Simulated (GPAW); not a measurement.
# In2STe monolayer: work function by functional and basis

Wanted: work functions and dipole of In2STe monolayer, with the cost of each level. Where a layer proves gapped, the work function hangs on where the smearing puts the Fermi level, and the band edges take its place.

Method: GPAW, PAW setups; layer in a repeated cell with vacuum, relaxation of atoms and in-plane cell, in the first sound run; inputs show where later runs differ, in GPAW 26.7.0.

This is a report of a sequence of runs, with most program output left out.

### Step 1. Set-up

The cell holds 4 atoms: 1 Te, 2 In and 1 S. Its edges and angles: a = 4.157 Å, b = 4.157 Å, c = 23.038 Å, α = 90.0°, β = 90.0°, γ = 120.0°. Vacuum lies along c.

### Step 2. Relaxing the atoms

The atoms are relaxed first, since the surface dipole, and with it the work function, follows the positions of the outer layers.

run.py

```python
import json
import numpy as np
from ase import Atoms
from ase.filters import FrechetCellFilter
from ase.optimize import BFGS
from gpaw import GPAW, PW

slab = Atoms(
    ['Te', 'In', 'In', 'S'],
    positions=[
        [-0.00000, 2.40028, 9.00000],
        [0.00000, 0.00000, 10.49919],
        [0.00000, 0.00000, 13.33919],
        [-0.00000, 2.40028, 14.03824]],
    cell=[[4.1574, 0.0, 0.0], [-2.0787, 3.60041, 0.0], [0.0, 0.0, 23.0382]],
    pbc=[True, True, True])

slab.calc = GPAW(mode=PW(600), xc='PBE', kpts={'size': (9, 9, 1), 'gamma': True},
                 occupations={'name': 'fermi-dirac', 'width': 0.05}, nbands='160%',
                 convergence={'density': 1e-05}, maxiter=200,
                 symmetry={'tolerance': 1e-3}, txt='slab.txt')
result = {}
# The in-plane cell is free; stress needs a cell that repeats along all three vectors
path = []
opt = BFGS(FrechetCellFilter(slab, mask=[1, 1, 0, 0, 0, 1]), maxstep=0.2)
opt.attach(lambda: path.append((slab.get_potential_energy(), slab.positions.tolist(), slab.get_forces().tolist())))
result['relaxed'] = bool(opt.run(fmax=0.02, steps=45))
result['path'] = path
result['cell'] = slab.cell.tolist()
print('in-plane lattice', slab.cell.cellpar().round(4)[[0, 1, 5]])
energy = slab.get_potential_energy()
fermi = slab.calc.get_fermi_level()
v = slab.calc.get_electrostatic_potential().mean((0, 1)) - fermi
n = slab.calc.get_pseudo_density().mean((0, 1))
L = slab.cell[2, 2]
z = np.arange(len(v)) * L / len(v)
low, high = slab.positions[:, 2].min(), slab.positions[:, 2].max()
below, above = np.interp([low - 6.8, high + 6.8], z, v)
slopes = [np.interp(x, z, np.gradient(v, z)) for x in (low - 6.8, high + 6.8)]
eps = np.array([[slab.calc.get_eigenvalues(k, s) for k in range(len(slab.calc.get_ibz_k_points()))]
                for s in range(slab.calc.get_number_of_spins())]) - fermi
top, bottom = eps[eps < 0].max(), eps[eps > 0].min()
dipole = slab.get_dipole_moment()[2]
print(f'energy {energy:.4f} eV, Fermi level {fermi:.4f} eV, dipole {dipole:.5f} e A')
print(f'potential 6.8 A off the faces, from the Fermi level: lower {below:.4f} eV, upper {above:.4f} eV')
print(f'slope of the potential there: lower {slopes[0]:.5f}, upper {slopes[1]:.5f} eV/A')
print(f'nearest levels on the mesh: {top:.4f} and {bottom:.4f} eV')
print('magnetic moment', round(slab.get_magnetic_moment(), 3))
result.update(energy=energy, fermi=fermi, dipole=dipole, below=below, above=above, slopes=slopes, edges=[top, bottom],
              z=z.tolist(), v=v.tolist(), n=n.tolist(), positions=slab.positions.tolist(),
              forces=slab.get_forces(apply_constraint=False).tolist(), moments=slab.get_magnetic_moments().tolist())
json.dump(result, open('result.json', 'w'))
```

The run is started by

```sh
$ OMP_NUM_THREADS=1 OPENBLAS_NUM_THREADS=1 python run.py
```

It took 22 min on 1 thread of Arm Neoverse V1, shared host; peak memory 0.54 GiB.

Numbers from this step:

```
dipole along the normal                    : -0.06138 e·Å
levels nearest the Fermi level on the mesh : -0.4670, 0.4285 eV from the Fermi level
```

The electrostatic potential energy of an electron (without an applied field's), less the Fermi level, planar mean oscillates, so the rows of the table below give means over windows of 1 Å about each position, cut where the curve ends. Its maxima inside the range that stand out by 2 % of the span (Å: eV): 9.7: -5.49, 11.9: 2.37, 13.8: -8.86. Its minima: 9.0: -14.3, 10.4: -11.8, 13.3: -12.2, 14.2: -11.8.

Electrostatic potential energy of an electron (without an applied field's), less the Fermi level, planar mean against z; means over each step:

```
z (Å)  electrostatic potential energy of an electron (without an applied field's), less the Fermi level, planar mean (eV)
    0                                                                                                                5.00
    1                                                                                                                4.97
    2                                                                                                                4.94
    3                                                                                                                4.91
    4                                                                                                                4.88
    5                                                                                                                4.84
    6                                                                                                                4.79
    7                                                                                                                4.48
    8                                                                                                               0.240
    9                                                                                                               -11.3
   10                                                                                                               -8.26
   11                                                                                                               -4.04
   12                                                                                                                1.55
   13                                                                                                               -8.23
   14                                                                                                               -10.1
   15                                                                                                               0.423
   16                                                                                                                4.97
   17                                                                                                                5.19
   18                                                                                                                5.17
   19                                                                                                                5.13
   20                                                                                                                5.10
   21                                                                                                                5.07
   22                                                                                                                5.04
```

The pseudo valence density, planar mean oscillates, so the rows of the table below give means over windows of 1 Å about each position, cut where the curve ends. Its maxima inside the range that stand out by 2 % of the span (Å: e/Å³): 8.4: 0.221, 10.4: 0.932, 13.3: 0.955. Its minima: 8.9: 0.0951, 11.8: 0.0731.

The pseudo valence density, planar mean by z; means over each step:

z (Å), pseudo valence density, planar mean (e/Å³) and a bar:
```
        5      0.000 
        6      0.001 
        7      0.013 #
        8      0.133 #######
        9      0.186 #########
       10      0.563 ############################
       11      0.354 #################
       12      0.095 #####
       13      0.610 ##############################
       14      0.423 #####################
       15      0.161 ########
       16      0.014 #
       17      0.001 
       18      0.000
```

The relaxation lowered the energy of the cell by 0.227 eV (energies extrapolated to zero smearing; the optimiser's log prints free energies). The largest force left on a free atom is 0.0051 eV/Å.

### Step 3. Plane waves, PBE

The work function is the vacuum plateau of the electrostatic potential less the Fermi level; a dipole layer lets the two faces have plateaus of their own.

This step: GPAW, PAW setups; slab in vacuum (GPAW 26.7.0).

The cell differs from the one that the last finished run ended in (c 23.038 → 23.354 Å).

run.py: that of step 2 with these lines changed.

```diff
@@ -3,4 +3,2 @@
 from ase import Atoms
-from ase.filters import FrechetCellFilter
-from ase.optimize import BFGS
 from gpaw import GPAW, PW
@@ -10,22 +8,15 @@
     positions=[
-        [-0.00000, 2.40028, 9.00000],
-        [0.00000, 0.00000, 10.49919],
-        [0.00000, 0.00000, 13.33919],
-        [-0.00000, 2.40028, 14.03824]],
-    cell=[[4.1574, 0.0, 0.0], [-2.0787, 3.60041, 0.0], [0.0, 0.0, 23.0382]],
-    pbc=[True, True, True])
+        [-0.00000, 2.39367, 9.00000],
+        [-0.00000, 0.00000, 10.49765],
+        [-0.00000, -0.00000, 13.31321],
+        [-0.00000, 2.39367, 14.35413]],
+    cell=[[4.14596, 0.0, 0.0], [-2.07298, 3.5905, 0.0], [0.0, 0.0, 23.3541]],
+    pbc=[True, True, False])
 
-slab.calc = GPAW(mode=PW(600), xc='PBE', kpts={'size': (9, 9, 1), 'gamma': True},
+slab.calc = GPAW(mode=PW(400), xc='PBE', kpts={'size': (9, 9, 1), 'gamma': True},
                  occupations={'name': 'fermi-dirac', 'width': 0.05}, nbands='160%',
                  convergence={'density': 1e-05}, maxiter=200,
+                 poissonsolver={'dipolelayer': 'xy'},
                  symmetry={'tolerance': 1e-3}, txt='slab.txt')
 result = {}
-# The in-plane cell is free; stress needs a cell that repeats along all three vectors
-path = []
-opt = BFGS(FrechetCellFilter(slab, mask=[1, 1, 0, 0, 0, 1]), maxstep=0.2)
-opt.attach(lambda: path.append((slab.get_potential_energy(), slab.positions.tolist(), slab.get_forces().tolist())))
-result['relaxed'] = bool(opt.run(fmax=0.02, steps=45))
-result['path'] = path
-result['cell'] = slab.cell.tolist()
-print('in-plane lattice', slab.cell.cellpar().round(4)[[0, 1, 5]])
 energy = slab.get_potential_energy()
```

The job ended after 45 s (1 thread; peak memory 0.25 GiB).

Numbers from this step:

* dipole along the normal: -0.04210 e·Å
* levels nearest the Fermi level on the mesh: -0.4684, 0.4300 eV from the Fermi level
* upper work function: 5.266 eV
* lower work function: 4.757 eV
* upper ionisation energy: 5.735 eV

The electrostatic potential energy of an electron (without an applied field's), less the Fermi level, planar mean by z:

```
z (Å)  electrostatic potential energy of an electron (without an applied field's), less the Fermi level, planar mean (eV)
  0.0                                                                                                                5.01
  0.5                                                                                                                4.76
  1.0                                                                                                                4.76
  1.5                                                                                                                4.76
  2.0                                                                                                                4.76
  2.5                                                                                                                4.76
  3.0                                                                                                                4.76
  3.5                                                                                                                4.76
  4.0                                                                                                                4.76
  4.5                                                                                                                4.76
  5.0                                                                                                                4.76
  5.5                                                                                                                4.75
  6.0                                                                                                                4.75
  6.5                                                                                                                4.71
  7.0                                                                                                                4.57
  7.5                                                                                                                4.01
  8.0                                                                                                                1.85
  8.5                                                                                                               -5.46
  9.0                                                                                                               -14.2
  9.5                                                                                                               -7.80
 10.0                                                                                                               -6.73
 10.5                                                                                                               -11.8
 11.0                                                                                                               -4.55
 11.5                                                                                                                1.24
 12.0                                                                                                                2.31
 12.5                                                                                                              -0.292
 13.0                                                                                                               -8.22
 13.5                                                                                                               -11.5
 14.0                                                                                                               -9.38
 14.5                                                                                                               -9.53
 15.0                                                                                                               0.738
 15.5                                                                                                                4.24
 16.0                                                                                                                5.04
 16.5                                                                                                                5.21
 17.0                                                                                                                5.25
 17.5                                                                                                                5.26
 18.0                                                                                                                5.27
 18.5                                                                                                                5.27
 19.0                                                                                                                5.27
 19.5                                                                                                                5.27
 20.0                                                                                                                5.27
 20.5                                                                                                                5.27
 21.0                                                                                                                5.27
 21.5                                                                                                                5.27
 22.0                                                                                                                5.27
 22.5                                                                                                                5.27
 23.0                                                                                                                5.24
```

Pseudo valence density, planar mean against z:

```
z (Å)  pseudo valence density, planar mean (e/Å³)
 0.00                                           0
 0.65                                           0
 1.30                                           0
 1.95                                           0
 2.59                                           0
 3.03                                           0
 3.68                                      1.6e-6
 4.32                                      4.1e-6
 4.97                                      2.9e-5
 5.62                                      1.7e-4
 6.27                                     0.00102
 6.92                                     0.00627
 7.57                                      0.0377
 8.22                                       0.172
 8.65                                       0.200
 9.30                                       0.225
 9.95                                       0.392
10.60                                       0.874
11.24                                       0.165
11.89                                      0.0726
12.54                                       0.156
13.19                                       0.869
13.84                                       0.490
14.49                                       0.271
14.92                                       0.210
15.57                                      0.0417
16.22                                     0.00579
16.87                                      8.2e-4
17.52                                      1.2e-4
18.16                                      1.8e-5
18.81                                      2.9e-6
19.46                                           0
20.11                                           0
20.54                                           0
21.19                                           0
21.84                                           0
22.49                                           0
23.14                                           0
```

The layer is gapped, so the Fermi level lies somewhere inside the gap, set by smearing and numerics, and these work functions are no property of the material; the band edges below the vacuum level are. The potential is flat to 2.3e-5 eV/Å where it is read, so the vacuum is wide enough.

(Continued in part 2 of 3.)

[Logs are printed without paths, hosts, clocks, repeated set-up lines and the standing remarks that a program may print on its own settings, such as how far it seeks lower states.]

[Hosts, paths, dates, database ids (printed as entryN), source tags and the programs' standing remarks are cut or masked in the printed files.]
